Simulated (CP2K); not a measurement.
# Core excitations of methanol, part 3 of 3

Wanted: line positions and strengths at the C K and O K edges of methanol.

CP2K 2026.2; core excitations of methanol by linear-response TDDFT with core-valence separation.

So far. Step 8 (Another functional, O K edge): Against PBEh(45%) in aug-cc-pVTZ, the leading line moves by +6.20 eV, to 535.85 eV; the strength of O2's goes from 0.0154 to 0.0229. The next line of O2 over the strength cut lies 1.42 eV higher, against 1.48. Step 9 (Another functional, C K edge): Against PBEh(45%) in aug-cc-pVTZ, the leading line moves by -14.70 eV, to 269.51 eV; the strength of C1's goes from 0.0210 to 0.0028, so the two may not be the same state.

## (10) GW2X on another functional, O K edge

Level of this step: core excitations by linear-response TDDFT with core-valence separation, all-electron GAPW, PBEh(60%), GW2X correction of the core level (CP2K).

Changed: functional from PBEh(45%) to PBEh(60%) and GW2X switched on. The orbitals of the earlier run with this functional and basis are copied in, so most of the SCF is skipped.

run.inp

```
&GLOBAL
  PROJECT mol
  RUN_TYPE ENERGY
  PRINT_LEVEL LOW
  PREFERRED_DIAG_LIBRARY SCALAPACK
&END GLOBAL
&FORCE_EVAL
  &DFT
    BASIS_SET_FILE_NAME EMSL_BASIS_SETS
    POTENTIAL_FILE_NAME POTENTIAL
    AUTO_BASIS RI_XAS MEDIUM
    CHARGE 0
    &MGRID
      CUTOFF 300
      REL_CUTOFF 50
      NGRIDS 5
    &END MGRID
    &QS
      METHOD GAPW
    &END QS
    &POISSON
      PERIODIC NONE
      PSOLVER WAVELET
    &END POISSON
    &SCF
      SCF_GUESS RESTART
      EPS_SCF 1.0E-07
      MAX_SCF 60
    &END SCF
    &XC
      &XC_FUNCTIONAL
        &HYB_GGA_XC_PBEH
          _BETA 0.60
        &END HYB_GGA_XC_PBEH
      &END XC_FUNCTIONAL
      &HF
        FRACTION 0.6
        &MEMORY
          MAX_MEMORY 3000
        &END MEMORY
      &END HF
    &END XC
    &XAS_TDP
      &DONOR_STATES
        DEFINE_EXCITED BY_INDEX
        ATOM_LIST 2
        STATE_TYPES 1s
        N_SEARCH 2
        LOCALIZE
      &END DONOR_STATES
      TAMM_DANCOFF T
      N_EXCITED 30
      GRID O 150 200
      &KERNEL
        RI_REGION 3
        &XC_FUNCTIONAL
          &HYB_GGA_XC_PBEH
            _BETA 0.60
          &END HYB_GGA_XC_PBEH
        &END XC_FUNCTIONAL
        &EXACT_EXCHANGE
          FRACTION 0.6
        &END EXACT_EXCHANGE
      &END KERNEL
      &GW2X
      &END GW2X
    &END XAS_TDP
    &LOCALIZE
    &END LOCALIZE
  &END DFT
  &SUBSYS
    &CELL
      ABC 11 11 11
      PERIODIC NONE
    &END CELL
    &TOPOLOGY
      &CENTER_COORDINATES
      &END CENTER_COORDINATES
    &END TOPOLOGY
    &COORD
      C    -0.365897    0.009493    0.020126
      O     0.927604   -0.435203   -0.422239
      H    -0.495652   -0.107296    1.109036
      H    -1.101788   -0.626475   -0.486897
      H    -0.560214    1.059354   -0.256582
      H     1.595947    0.100126    0.036557
    &END COORD
    &KIND C
      BASIS_SET aug-cc-pVTZ
      POTENTIAL ALL
    &END KIND
    &KIND O
      BASIS_SET aug-cc-pVTZ
      POTENTIAL ALL
    &END KIND
    &KIND H
      BASIS_SET aug-cc-pVTZ
      POTENTIAL ALL
    &END KIND
  &END SUBSYS
&END FORCE_EVAL
```

On the command line:

```bash
OMP_NUM_THREADS=2 cp2k.psmp -i run.inp -o run.out
```

Numbers of over 12 decimals in the logs are rounded to 6 here.

The program printed:

```text
 [... SCF ...]
 Total energy:                                              -115.651467
 [...]
  # Start of calculations for donor state of type 1s for atom   2 of kind O
    The following localized MO(s) have been associated with the donor state(s)
    based on the overlap with the components of a minimal STO basis:
                                             Spin   MO index     overlap(sum)
                                                1          1          0.99889
[...]
4                        0.000015
      Final GW2X shift for this donor MO (eV):  -3.470285
    Calculations done:
    First singlet XAS excitation energy (eV):                532.375636
    Ionization potentials for XPS (GW2X):                    536.701224
  !===========================================================================!
  !     End of TDDFPT driven X-rays absorption spectroscopy calculations      !
  !===========================================================================!
 ENERGY| Total FORCE_EVAL ( QS ) energy [hartree]           -115.087397
```

Elapsed: 21 s, on 2 threads of Arm Neoverse V1, shared host; peak memory 2 GiB.

The closing ENERGY line (-115.087 Ha) differs from the SCF total energy (-115.651 Ha); it is printed after the GW2X step and isn't used here.

Against PBEh(45%) in aug-cc-pVTZ, the leading line moves by +2.73 eV, to 532.38 eV. The next line of O2 over the strength cut lies 1.42 eV higher, against 1.48.

| atom | GW2X shift (eV) | core ionisation energy (eV) | leading line (eV) | term value (eV) |
| --- | --- | --- | --- | --- |
| O2 | -3.47 | 536.70 | 532.38 | 4.32 |

## (11) Another basis, C K edge

Changed: basis from aug-cc-pVTZ to 6-31G*.

run.inp

```
&GLOBAL
  PROJECT mol
  RUN_TYPE ENERGY
  PRINT_LEVEL LOW
  PREFERRED_DIAG_LIBRARY SCALAPACK
&END GLOBAL
&FORCE_EVAL
  &DFT
    BASIS_SET_FILE_NAME EMSL_BASIS_SETS
    POTENTIAL_FILE_NAME POTENTIAL
    AUTO_BASIS RI_XAS MEDIUM
    CHARGE 0
    &MGRID
      CUTOFF 300
      REL_CUTOFF 50
      NGRIDS 5
    &END MGRID
    &QS
      METHOD GAPW
    &END QS
    &POISSON
      PERIODIC NONE
      PSOLVER WAVELET
    &END POISSON
    &SCF
      SCF_GUESS ATOMIC
      EPS_SCF 1.0E-07
      MAX_SCF 60
    &END SCF
    &XC
      &XC_FUNCTIONAL
        &HYB_GGA_XC_PBEH
          _BETA 0.45
        &END HYB_GGA_XC_PBEH
      &END XC_FUNCTIONAL
      &HF
        FRACTION 0.45
        &MEMORY
          MAX_MEMORY 3000
        &END MEMORY
      &END HF
    &END XC
    &XAS_TDP
      &DONOR_STATES
        DEFINE_EXCITED BY_INDEX
        ATOM_LIST 1
        STATE_TYPES 1s
        N_SEARCH 2
        LOCALIZE
      &END DONOR_STATES
      TAMM_DANCOFF T
      N_EXCITED 30
      GRID C 150 200
      &KERNEL
        RI_REGION 3
        &XC_FUNCTIONAL
          &HYB_GGA_XC_PBEH
            _BETA 0.45
          &END HYB_GGA_XC_PBEH
        &END XC_FUNCTIONAL
        &EXACT_EXCHANGE
          FRACTION 0.45
        &END EXACT_EXCHANGE
      &END KERNEL
    &END XAS_TDP
    &LOCALIZE
    &END LOCALIZE
  &END DFT
  &SUBSYS
    &CELL
      ABC 11 11 11
      PERIODIC NONE
    &END CELL
    &TOPOLOGY
      &CENTER_COORDINATES
      &END CENTER_COORDINATES
    &END TOPOLOGY
    &COORD
      C    -0.365897    0.009493    0.020126
      O     0.927604   -0.435203   -0.422239
      H    -0.495652   -0.107296    1.109036
      H    -1.101788   -0.626475   -0.486897
      H    -0.560214    1.059354   -0.256582
      H     1.595947    0.100126    0.036557
    &END COORD
    &KIND C
      BASIS_SET 6-31G*
      POTENTIAL ALL
    &END KIND
    &KIND O
      BASIS_SET 6-31G*
      POTENTIAL ALL
    &END KIND
    &KIND H
      BASIS_SET 6-31G*
      POTENTIAL ALL
    &END KIND
  &END SUBSYS
&END FORCE_EVAL
```

The program printed:

```text
 [... SCF ...]
 Total energy:                                              -115.585048
 [...]
  # Start of calculations for donor state of type 1s for atom   1 of kind C
    The following localized MO(s) have been associated with the donor state(s)
    based on the overlap with the components of a minimal STO basis:
                                             Spin   MO index     overlap(sum)
                                                1          2          0.99835
    The next best overlap for spin 1 is 0.00000 for MO with index    1
    Mulliken population analysis retricted to the associated MO(s) yields:
                                                  Spin  MO index     charge
                                                     1         2      0.999
    Calculations done:
    First singlet XAS excitation energy (eV):                285.227003
  !===========================================================================!
  !     End of TDDFPT driven X-rays absorption spectroscopy calculations      !
  !===========================================================================!
 ENERGY| Total FORCE_EVAL ( QS ) energy [hartree]           -115.585048
```

Elapsed: 16 s, on 2 threads; peak memory 0.95 GiB.

Against PBEh(45%) in aug-cc-pVTZ, the leading line moves by +1.02 eV, to 285.23 eV; the strength of C1's goes from 0.0210 to 0.0407. The next line of C1 over the strength cut lies 1.52 eV higher, against 0.74.

| atom | energy (eV) | states | strength, one atom |
| --- | --- | --- | --- |
| C1 (bonded to O and 3 H) | 285.23 | 1 | 0.0407 |
|  | 286.75 | 1 | 0.0413 |
|  | 286.91 | 1 | 0.0539 |
|  | 287.18 | 1 | 0.0081 |

## (12) The C K edge level by level

| level | exact exchange (%) | C1 (eV) |
| --- | --- | --- |
| PBE | 0 | 269.51 |
| PBE0 | 25 | 277.82 |
| PBEh(45%) | 45 | 284.21 |
| PBEh(45%) + GW2X | 45 | 289.77 |

Leading lines.

## (13) The O K edge level by level

| level | exact exchange (%) | O2 (eV) |
| --- | --- | --- |
| PBEh(45%) | 45 | 529.65 |
| PBEh(60%) | 60 | 535.85 |
| PBEh(45%) + GW2X | 45 | 533.49 |
| PBEh(60%) + GW2X | 60 | 532.38 |

Leading lines.

## (14) Summary of results

```json
{
 "C 1s ionisation energy, PBEh(45%) + GW2X": "C1 292.37 eV",
 "O 1s ionisation energy, PBEh(45%) + GW2X": "O2 536.57 eV",
 "C K edge, leading lines, PBEh(45%) + GW2X": "C1 289.77 eV",
 "O K edge, leading lines, PBEh(45%) + GW2X": "O2 533.49 eV"
}
```

**Reading.** At the C K edge the leading line of C1 moves from 269.5 eV (PBE) to 284.2 eV (PBEh(45%)); with GW2X it lies at 289.8 eV (PBEh(45%)). With GW2X the ionisation energy of O2 follows the functional less (536.57 and 536.70 eV) than the term value does (3.08 and 4.32 eV). At the O K edge the leading line of O2 moves from 529.6 eV (PBEh(45%)) to 535.9 eV (PBEh(60%)); with GW2X it lies at 533.5 eV (PBEh(45%)) and 532.4 eV (PBEh(60%)). Lines are vertical, at one geometry, with no vibrational structure. GW2X ionisation energies and lines can be off by 1 to 2 eV either way, and a good line position may hide errors that cancel. These values hold no scalar relativity, about 0.1 eV for C 1s. Rydberg lines, and the discretised continuum above threshold, depend on the basis and the box.

[Banner, clock and machine lines of the logs are left out without a mark of their own.]

[Logs are printed without paths, hosts, clocks, repeated set-up lines and the standing remarks that a program may print on its own settings, such as how far it seeks lower states.]

[Hosts, paths, dates, database ids (printed as entryN), source tags and the programs' standing remarks are cut or masked in the printed files.]
